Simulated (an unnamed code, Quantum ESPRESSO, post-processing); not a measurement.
# Ballistic transmission: Sn chain with a S atom on top of one atom, part 4 of 4

Aim: the zero-bias transmission with pwcond for this junction: Sn chain with a S atom on top of one atom.

Quantum ESPRESSO 7.5; plane-wave DFT, PBE, GBRV ultrasoft pseudopotentials; cross-check by the unnamed code with PAW datasets.

So far. Step 2 (Ground state): The run needed 22 iterations to bring the estimated error under 1e-07 Ry; the largest force on any atom, held or free, is 2.60 eV/Å. Step 3 (The open system): At no point does T exceed the number of channels.

## 5. Cross-check with the unnamed code

As a check, the same structure is run in the unnamed code.

Level of this step: plane-wave DFT, PBE, unnamed-code PAW (unnamed code).

Contents of input.yaml:

```yaml
crystal:
  lattice:
    - [7.5, 0.0, 0.0]
    - [0.0, 7.5, 0.0]
    - [0.0, 0.0, 30.25]
  atoms:
    - { symbol: Sn, position: [0.5, 0.5, 0.0] }
    - { symbol: Sn, position: [0.5, 0.5, 0.0909090909] }
    - { symbol: Sn, position: [0.5, 0.5, 0.1818181818] }
    - { symbol: Sn, position: [0.5, 0.5, 0.2727272727] }
    - { symbol: Sn, position: [0.5, 0.5, 0.3636363636] }
    - { symbol: Sn, position: [0.5, 0.5, 0.4545454545] }
    - { symbol: S, position: [0.795893333, 0.5, 0.4545454545] }
    - { symbol: Sn, position: [0.5, 0.5, 0.5454545455] }
    - { symbol: Sn, position: [0.5, 0.5, 0.6363636364] }
    - { symbol: Sn, position: [0.5, 0.5, 0.7272727273] }
    - { symbol: Sn, position: [0.5, 0.5, 0.8181818182] }
    - { symbol: Sn, position: [0.5, 0.5, 0.9090909091] }
kpoints:
  mp_grid: { grid: [1, 1, 4] }
hamiltonian:
  xc: pbe
scf:
  occupations: { method: fermi_dirac, width: 0.1 }
  convergence: { dr2_threshold: 1.0e-08 }
output:
  transmission:
    leads: [[0, 1]]
    e_range: [-2.0, 2.0]
    de: 0.05
    kmesh: [1, 1]
    reduced_basis: true
  write_potential: true
  write_density: true
  volumetric_format: npy
  elf: true
```

Command:

```bash
$ dft run input.yaml --threads 2 --pin off --max-ram 4096MiB --backend cpu --events-out ev --progress --plain --runs-dir out
```

Numbers of over 12 decimals in the logs are rounded to 6 here.

Log:

```text
Engine: dft, aarch64-unknown-linux-gnu
Pseudopotentials: kind: paw
Pseudopotential: Sn, paw, valence charge 14, recommended cutoff 420 eV (normal), Sn.paw
Pseudopotential: S, paw, valence charge 6, recommended cutoff 420 eV (normal), S.paw
Functional definition: PBE
  parameter kappa = 0.804
  parameter beta = 0.066725
  exchange = pbe_x(kappa = kappa, mu = beta*pi^2/3)
  correlation = pbe_c(beta = beta)
Crystal: 12 atoms, lattice volume = 1701.562 Å³
Basis set: ecut = 420 eV, 33293 PW (Γ)
Bands: 96, of which v1, the nominal top of the filled ones, is band 80 counted from 1 (79 counted from 0)
Symmetry: 4 space group operations
Space group: Pmm2 (ITA 25), of the structure as read, at distance tolerance 1.2e-4 Å
k-points: 3 of 4
Non-local potential: Sn, projectors of the file, l = 0: 2, l = 1: 2, l = 2: 2, l = 3: 2
Non-local potential: S, projectors of the file, l = 0: 2, l = 1: 2, l = 2: 2
PAW form: soft (Blöchl's): semilocal exchange-correlation on the pseudo side does not see the compensation charge
PAW one-centre angular grid: Sn, 590 points (default); XC on 64 Gauss nodes
PAW one-centre angular grid: S, 110 points (default); XC on 64 Gauss nodes
Initial density: superposition of atomic densities (neutral atoms: chi_scale 0, normalization atom), corrected by the library's trained network
Initial wavefunctions: pseudopotential atomic-orbital guess
Functional: x = pbe(κ = 0.804, μ = 0.219515), c = pbe(β = 0.066725)
SCF iter   1: F=—  HF=-67153.776924 eV  |F-HF|=—  |Δ(HF+E_count)|=         —  Δρ=2.43e-3  dr2=1.18e0  ethr=1.77e-3  ⟨swp⟩=6.0  Hψ=1086  notcnv=0
preconditioner: auto → LDOS  [metal: Δε(μ)=0.120 eV  Ē_g=5.185 eV  σ=0.100 eV  W_gap=0.28  n_scr=156 (ndim 8)  ℏωp=6.2 eV  f_vac=0.621  D(μ)=12.57/eV (n_scr^D=38)  β→1.0]
SCF iter   2: F=—  HF=-67153.709091 eV  |F-HF|=—  |Δ(HF+E_count)|=   6.78e-2  Δρ=1.22e-3  dr2=7.44e-2  ethr=7.38e-4  ⟨swp⟩=3.0  Hψ=439  notcnv=0
SCF iter   3: F=—  HF=-67153.704429 eV  |F-HF|=—  |Δ(HF+E_count)|=   4.66e-3  Δρ=6.17e-4  dr2=2.20e-2  ethr=4.65e-5  ⟨swp⟩=2.0  Hψ=576  notcnv=0
SCF iter   4: F=—  HF=-67153.701121 eV  |F-HF|=—  |Δ(HF+E_count)|=   3.31e-3  Δρ=1.28e-4  dr2=1.37e-3  ethr=1.37e-5  ⟨swp⟩=2.0  Hψ=465  notcnv=0
SCF iter   5: F=—  HF=-67153.701209 eV  |F-HF|=—  |Δ(HF+E_count)|=   8.72e-5  Δρ=5.00e-5  dr2=7.51e-5  ethr=8.55e-7  ⟨swp⟩=2.0  Hψ=502  notcnv=0
SCF iter   6: F=—  HF=-67153.701219 eV  |F-HF|=—  |Δ(HF+E_count)|=   1.08e-5  Δρ=1.88e-5  dr2=1.50e-5  ethr=4.69e-8  ⟨swp⟩=2.0  Hψ=539  notcnv=0
SCF iter   7: F=—  HF=-67153.701222 eV  |F-HF|=—  |Δ(HF+E_count)|=   2.33e-6  Δρ=4.19e-6  dr2=8.08e-7  ethr=9.40e-9  ⟨swp⟩=2.0  Hψ=540  notcnv=0
SCF iter   8: F=—  HF=-67153.701035 eV  |F-HF|=—  |Δ(HF+E_count)|=   1.87e-4  Δρ=1.72e-6  dr2=8.77e-8  ethr=5.05e-10  ⟨swp⟩=2.0  Hψ=531  notcnv=0
SCF iter   9: F=—  HF=-67153.701035 eV  |F-HF|=—  |Δ(HF+E_count)|=   3.72e-8  Δρ=6.06e-7  dr2=1.14e-8  ethr=6.25e-12  ⟨swp⟩=6.0  Hψ=902  notcnv=0
SCF iter  10: F=-67153.701035 eV  HF=-67153.701035 eV  |F-HF|=4.22e-10  |Δ(HF+E_count)|=   4.29e-9  Δρ=1.86e-7  dr2=1.74e-9  ethr=6.25e-12  ⟨swp⟩=3.0  Hψ=608  notcnv=0
SCF 1 converged in 10 iterations: F = -67153.701035 eV  dr2 = 1.74e-9
  greatest PAW one-centre occupation: 0.991 electrons in one spin orbital (limit 2), on the Sn atom at site 7 (counted from 0), in its partial waves of l = 2
transmission: 38 of 228 steps passed
transmission: 76 of 228 steps passed
[...]
transmission: 228 of 228 steps passed
WARN: The output density's exchange-correlation potential varies sharply where the density is thin. Do not read a vacuum level from v_tot or v_xc, or from such a field of the output density. On a cell that repeats whose density bears no net charge and no dipole along the vacuum's axis use v_es (v_loc + v_h of the components); under efield.dipole_correction with no amplitude use v_es + v_field, which holds any externa [...]
SCF converged after 10 iterations
Free energy (F): -67153.701035 eV
Harris-Foulkes:  -67153.701035 eV  (|F-HF|=4.22e-10)
Internal energy: -67153.258536 eV  (E = F + TS)
E sigma→0 (E₀):  -67153.479785 eV
Entropy (-TS):   -0.442499 eV (-36.875 meV/atom)
Fermi energy:    -1.636656 eV
--- Per-component energies (eV) ---
  E_band       = -2808.238987
  E_kinetic    = 2145.496208
  E_local      = -28142.803650  (includes V_loc(G=0)·N_el)
  E_nonlocal   = -329.655874
  E_hartree    = 14265.355713
  E_xc         = -4291.991866
  E_vxc        = -1122.988428  (∫ρ·V_xc dr)
  E_paw        = -46084.371454  (= ΣΔE_a)
  E_vpaw       = -3888.998210  (= ΣTr[D̂ρ^β])
  E_aug_tail   = -0.000003  (compensation charges beyond the density's cutoff)
  E_ewald      = -4715.287612
  E_smearing   = -0.442499  (= −TS)
  E_closure    = 0.000000  (closes the sum)
  Σ components = -67153.701035   (vs F -67153.701035, Δ=0.00e0)
--- Band table (eV) ---
  k-point 0: bands = [... 76 lower, -2.0674, -2.0004, -1.7572, -1.6250, -1.5253, -1.3523, -1.0477, -1.0469, ... 12 higher]
  k-point 1: bands = [... 76 lower, -2.0604, -1.9661, -1.7929, -1.7792, -1.5410, -1.4628, -1.2606, -1.0300, ... 12 higher]
  k-point 2: bands = [... 76 lower, -2.2143, -2.0524, -1.9037, -1.8223, -1.6612, -1.3910, -1.2045, -1.1299, ... 12 higher]
--- Transmission ---
  basis      : 497 plane waves across, 38 finite elements along
  points     : 1, standing for a mesh of 1 x 1
  energies   : 81 from -2.000000 to 2.000000 eV about the Fermi level, 0.050000 eV apart; the leads are filled to 0.000000 eV, and channels, transmission and decay are at 0.000000 eV
  crystal 0  : Sn1, at the sites [0, 1], period 2.7500 Å, over 27.50 Å; its Hamiltonian steps by up to 13.2 meV
    offset         : up to 0.0000 Å between an atom of the period and one for which it stands
    channels       : 3.000000e0 a spin
    conductance    : none, the energies end too early or step too widely for 300 K: set another output.transmission.e_range or a lower de, or, where they end at an eighth of basis.ecutwfc, a higher one
  junction   : crystal 0 to crystal 0, -0.68 to 26.82 Å
    transmission   : 1.390967e0 a spin
    error estimate : 8.847051e-6 a spin from the reduction of the transverse basis, at the most 1.837394e-5 at 1.500000 eV
    conductance    : none, the energies end too early or step too widely for 300 K: set another output.transmission.e_range or a lower de, or, where they end at an eighth of basis.ecutwfc, a higher one
```

Elapsed: 2.2 min, on 2 threads of Arm Neoverse V1, shared host; peak memory 1.9 GiB; 4.3 min of CPU time.

This step gave:

* free energy: -67153.7010 eV
* energy at zero smearing: -67153.4798 eV
* smearing term TS: 0.4425 eV
* Fermi energy: -1.637 eV
* symmetry operations: 4
* transmission at the Fermi level, one spin: 1.391
* step of the lead's Hamiltonian over a period: 13.2 meV

Per spin. Table of transmission by energy, zero at the Fermi level:

energy (eV), transmission and a bar:
```
    -2.00       0.21 ###
    -1.85       0.19 ###
    -1.70       0.09 #
    -1.60       0.01 
    -1.45       0.08 #
    -1.30       0.41 ######
    -1.15       0.71 ##########
    -1.05       0.82 ############
    -0.90       0.91 #############
    -0.75       1.01 ###############
    -0.60       1.07 ################
    -0.50       1.10 ################
    -0.35       1.15 #################
    -0.20       1.25 ###################
    -0.05       1.36 ####################
     0.00       1.39 #####################
     0.05       1.41 #####################
     0.20       1.46 ######################
     0.35       1.49 ######################
     0.50       1.52 #######################
     0.60       1.55 #######################
     0.75       1.62 ########################
     0.90       1.70 #########################
     1.05       1.78 ###########################
     1.15       1.83 ###########################
     1.30       1.89 ############################
     1.45       1.94 #############################
     1.60       1.97 #############################
     1.70       1.98 ##############################
     1.85       2.00 ##############################
     2.00       2.01 ##############################
```

Per spin. Open channels against energy, zero at the Fermi level:

energy (eV), open channels and a bar from the least value:
```
    -2.00       1.00 
    -1.85       1.00 
    -1.70       1.00 
    -1.60       1.00 
    -1.45       1.00 
    -1.30       1.00 
    -1.15       1.00 
    -1.05       1.00 
    -0.90       1.00 
    -0.75       3.00 ##############################
    -0.60       3.00 ##############################
    -0.50       3.00 ##############################
    -0.35       3.00 ##############################
    -0.20       3.00 ##############################
    -0.05       3.00 ##############################
     0.00       3.00 ##############################
     0.05       3.00 ##############################
     0.20       3.00 ##############################
     0.35       3.00 ##############################
     0.50       3.00 ##############################
     0.60       3.00 ##############################
     0.75       3.00 ##############################
     0.90       3.00 ##############################
     1.05       3.00 ##############################
     1.15       3.00 ##############################
     1.30       3.00 ##############################
     1.45       3.00 ##############################
     1.60       3.00 ##############################
     1.70       3.00 ##############################
     1.85       3.00 ##############################
     2.00       3.00 ##############################
```

ELF in the ca plane at fractional y = 0.500, with atoms of Sn and S within 0.2 Å of it. It is the smooth field of the valence electrons, not physical close to the nuclei.

Ten even steps from '0' (0.00) to '9' (0.89), each cell a mean:
```
00000000000000000000014678887631000000000000
00000000000000000000036899999852000000000000
00111111112111000000137998799963000000011211
12233222233332111110037994169962001111123333
23455433455553222331126894169851123322245554
44555554566655334543213788788631244443455665
55444555554445445444322466765322344444454455
54333345543334444333332333233223333345443334
43211245431013443211334321013343211244431013
43100134320003443100134320002443100134320002
43100234420003443100245420013453100234420003
54322345432234443322345543234554322335432233
55444455544445544333445555555554433344544444
45555554555565544444433567776434444444566555
34566543456665433333222357775212333333456665
22344432234543221121100134442100112112344543
11222211122322110000000001110000000001123322
00001000001110000000000000000000000000001110
00000000000000000000000012221000000000000000
00000000000000000000001345654210000000000000
```
Columns run along c (16.0 Å, from fractional 0.14 to 0.67 of the cell), rows up along a (7.5 Å). Atoms in or near the plane, at fractional coordinates: Sn at (0.18, 0.50), Sn at (0.27, 0.50), Sn at (0.36, 0.50), Sn at (0.45, 0.50), S at (0.45, 0.80), Sn at (0.55, 0.50), Sn at (0.64, 0.50).

Electrostatic potential energy in the ca plane at fractional y = 0.500, with atoms of Sn and S within 0.2 Å of it. With pseudopotentials it is smooth inside the atoms' cores, unlike the true potential.

Values in eV, 11 rows by 16 columns, each cell a mean:
```
  3   3   3   3   3   3   3   3   2  -4   1   3   3   3   3   3
  3   3   3   3   3   3   3   3  -3 -21  -8   3   3   3   3   3
  2   2   2   2   2   2   2   2  -5 -21  -9   2   2   2   2   2
 -1  -6   0  -3  -5   0  -5  -3  -2 -15  -4  -2  -6   0  -3  -4
-11  -7  -9 -11 -10  -7 -10 -12  -9  -8 -11 -12  -8  -8 -11 -11
-11  13 -12  -5   4 -11   3  -5 -12  12 -11  -9  10 -12  -3   1
 -8 -14  -6 -11 -13  -4 -14 -12  -6 -13  -8 -10 -14  -5 -12 -13
  0  -2   1   0  -1   1  -2  -1   1  -1   1   0  -2   1  -1  -1
  2   2   2   2   2   2   2   2   3   3   3   2   2   2   2   2
  3   3   3   3   3   3   3   3   3   3   3   3   3   3   3   3
  3   3   3   3   3   3   3   3   3   3   3   3   3   3   3   3
```
Columns run along c (16.0 Å, from fractional 0.14 to 0.67 of the cell; values clipped at the 3rd and 97th percentile), rows up along a (7.5 Å). Atoms in or near the plane, at fractional coordinates: Sn at (0.18, 0.50), Sn at (0.27, 0.50), Sn at (0.36, 0.50), Sn at (0.45, 0.50), S at (0.45, 0.80), Sn at (0.55, 0.50), Sn at (0.64, 0.50).

The unnamed code finds T = 1.39 against pwcond's 1.39.

## 6. All levels side by side

All levels:

```
                   step  T at the Fermi level (per spin)  conductance (G0)  r.m.s. T(E) from the first  CPU time of the step (s)  peak memory (GiB)
                unnamed                            1.391                 -                           0                     259.1              1.876
                 pwcond                            1.389             1.389                     0.05705                         -                  -
pwcond, changed setting                            1.376             1.376                      0.1657                         -                  -
```

Per spin. The transmission by energy, zero at the Fermi level:

```
energy (eV)  unnamed  pwcond  pwcond, changed setting
      -2.00   0.210   0.197                    0.181
      -1.80   0.161   0.158                    0.152
      -1.60  0.0129  0.0144                   0.0145
      -1.40   0.173   0.161                    0.157
      -1.20   0.626   0.608                    0.604
      -1.00   0.855   0.844                    0.843
      -0.90   0.909   0.902                    0.901
      -0.70    1.04    1.03                     1.03
      -0.50    1.10    1.09                     1.09
      -0.30    1.18    1.18                     1.17
      -0.10    1.33    1.31                     1.30
       0.00    1.39    1.39                     1.38
       0.10    1.43    1.45                     1.44
       0.30    1.48    1.50                     1.49
       0.50    1.52    1.43                     1.44
       0.70    1.60    1.59                     1.58
       0.90    1.70    1.68                     1.67
       1.00    1.75    1.74                     1.73
       1.20    1.85    1.85                     1.84
       1.40    1.92    1.93                     1.92
       1.60    1.97    1.97                     1.96
       1.80    2.00    1.99                     1.99
       2.00    2.01    2.01                     2.01
```

## 7. By hand

G = 1.39 × 77.48 µS = 108 µS a cell, a resistance of 9.29 kΩ.

## 8. What came out

```
conductance from T at the Fermi level, a cell (G₀ = 2e²/h) : 1.39 G₀
lead channels per spin                                     : 3.00
the same conductance by unnamed                            : 1.39 G₀
```

In words: The junction conducts 1.39 G₀ a cell at the Fermi level (PBE, GBRV ultrasoft). At the Fermi level the junction passes 46 % of what the leads offer. At the Fermi level pwcond and the unnamed code differ by 0.16 %, a close match. Over -2 to 2 eV, T lies between 0.014 and 2.0 per spin. The geometry is as built, not relaxed, and the leads are short.

[Logs are printed without paths, hosts, clocks, repeated set-up lines and the standing remarks that a program may print on its own settings, such as how far it seeks lower states.]

[Hosts, paths, dates, database ids (printed as entryN), source tags and the programs' standing remarks are cut or masked in the printed files.]

[Maps of the electrostatic potential energy from the unnamed code leave out the sawtooth potential of an applied field or a dipole correction, so their vacuum need not be flat; planar profiles and work functions include it.]
